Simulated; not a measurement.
Entries from a set of simulations; values are calculated unless marked as measured.

**Structural relaxation of random alloy of the zinc-blende GaP-GaAs line, x = 0.375 (64 atoms)**

The cell holds 64 atoms: 32 Ga, 20 P and 12 As. Cell: a = 11.203 Å, b = 11.200 Å, c = 11.201 Å, α = 90.0°, β = 90.0°, γ = 90.0°. It derives from GaP (zinc-blende GaP-GaAs) and GaAs, repeated 2×2×2. zinc-blende GaP-GaAs: 64 atoms, 12 of 32 P sites given to As at random, cell and internal coordinates interpolated linearly between the end members (Vegard's rule), displaced by a Gaussian of 0.02 Å. Lattice constants are starting values near those of PBE; then relaxed.

* method: Kohn-Sham DFT, PBE, PAW (set soft_2), plane waves (and 3 further levels or steps)
* program: unnamed code
* settings of one run: cutoff 420 eV, 1×1×1 k-mesh, Fermi-Dirac occupations, smearing width 0.025 eV, threads 4, repeats 1×1×1, PAW set soft 2
* cost: 7 runs, 34 min in all on 4 threads of Intel Xeon at 2.50GHz (Skylake/Cascade Lake), shared host (the runs of this entry)
* notes: One k-point samples the zone, so gaps and level spacings can miss the band edges. The highest filled and lowest empty levels differ by 0.948 eV (at Γ alone); a semilocal functional tends to put such gaps too low. The host structure and its lattice constant were typed by rule, without a check against the phase diagram. Only the Γ point is sampled in the main run, in a cell whose shortest periodic width is 11 Å.
* energy change in the relaxation: -16.86 meV/atom
* r.m.s. displacement: 0.062 Å
* largest displacement: 0.142 Å
* free energy per atom: -3038.4952 eV/atom
* density: 4.431 g/cm³
* pressure: -0.01358 GPa
* r.m.s. force component: 0.00606 eV/Å
* spacing of highest filled and lowest empty level: 0.9475 eV
* wall time of the 7 DFT runs: 34 min

Relaxation lowers the energy by 16.9 meV/atom and moves atoms by 0.062 Å r.m.s.; the r.m.s. force component goes from 0.36 to 0.0061 eV/Å. Displacements are taken in the final cell, so they leave out its strain. By the final cutoffs no bond was broken or made. The cell grew by 0.0 % in volume.

[Hosts, paths, dates, database ids (printed as entryN), source tags and the programs' standing remarks are cut or masked in the printed files.]
